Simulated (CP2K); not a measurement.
Two runs for the C K edge of acetone. Run A: CP2K XAS_TDP, all-electron GAPW, PBEh(45%), aug-cc-pVDZ, TDA, no relativity. Run B differs in one setting.

First lines with a strength over 0.0015. A:

| atom | energy (eV) | states | strength, one atom |
| --- | --- | --- | --- |
| C1 (bonded to C and 3 H), 2 alike | 283.80 | 1 | 0.0065 |
|  | 284.79 | 1 | 0.0218 |
|  | 284.85 | 1 | 0.0183 |
|  | 285.29 | 1 | 0.0049 |
|  | 285.63 | 1 | 0.0037 |
| C2 (bonded to 2 C and O) | 281.97 | 1 | 0.0721 |
|  | 287.77 | 1 | 0.0028 |
|  | 288.14 | 1 | 0.0035 |
|  | 288.17 | 1 | 0.0030 |
|  | 288.57 | 1 | 0.0058 |

B:

| atom | energy (eV) | states | strength, one atom |
| --- | --- | --- | --- |
| C1 (bonded to C and 3 H), 2 alike | 287.91 | 1 | 0.0025 |
|  | 288.51 | 1 | 0.0118 |
|  | 289.41 | 1 | 0.0356 |
|  | 289.43 | 1 | 0.0339 |
|  | 290.31 | 1 | 0.0030 |
| C2 (bonded to 2 C and O) | 285.57 | 1 | 0.0802 |
|  | 292.99 | 1 | 0.0094 |
|  | 293.11 | 1 | 0.0133 |
|  | 293.67 | 1 | 0.0157 |
|  | 294.38 | 1 | 0.0036 |

**Question.** Which was it: the functional, scalar relativity switched on, the basis, GW2X switched on?

The functional (functional from PBEh(45%) to PBEh(60%); the lines alone don't name the new value). A functional moves all lines by electronvolts and changes their spacings and strengths. Against PBEh(45%) in aug-cc-pVDZ, the leading line moves by +3.60 eV, to 285.57 eV; the strength of C2's goes from 0.0721 to 0.0802. For C1 the rule picks another line of the list in the two runs, so no shift is given. The next line of C2 over the strength cut lies 7.42 eV higher, against 5.80.

Measured cost of the runs behind these results (CP2K, core-level spectrum, C3H6O, 10 atoms, basis aug-cc-pVDZ), all on 4 threads of Arm Neoverse V1, shared host:

| level | wall time |
| --- | --- |
| PBEh(45%), all-electron | 47 s |
| PBEh(60%), all-electron | 45 s |

[Hosts, paths, dates, database ids (printed as entryN), source tags and the programs' standing remarks are cut or masked in the printed files.]
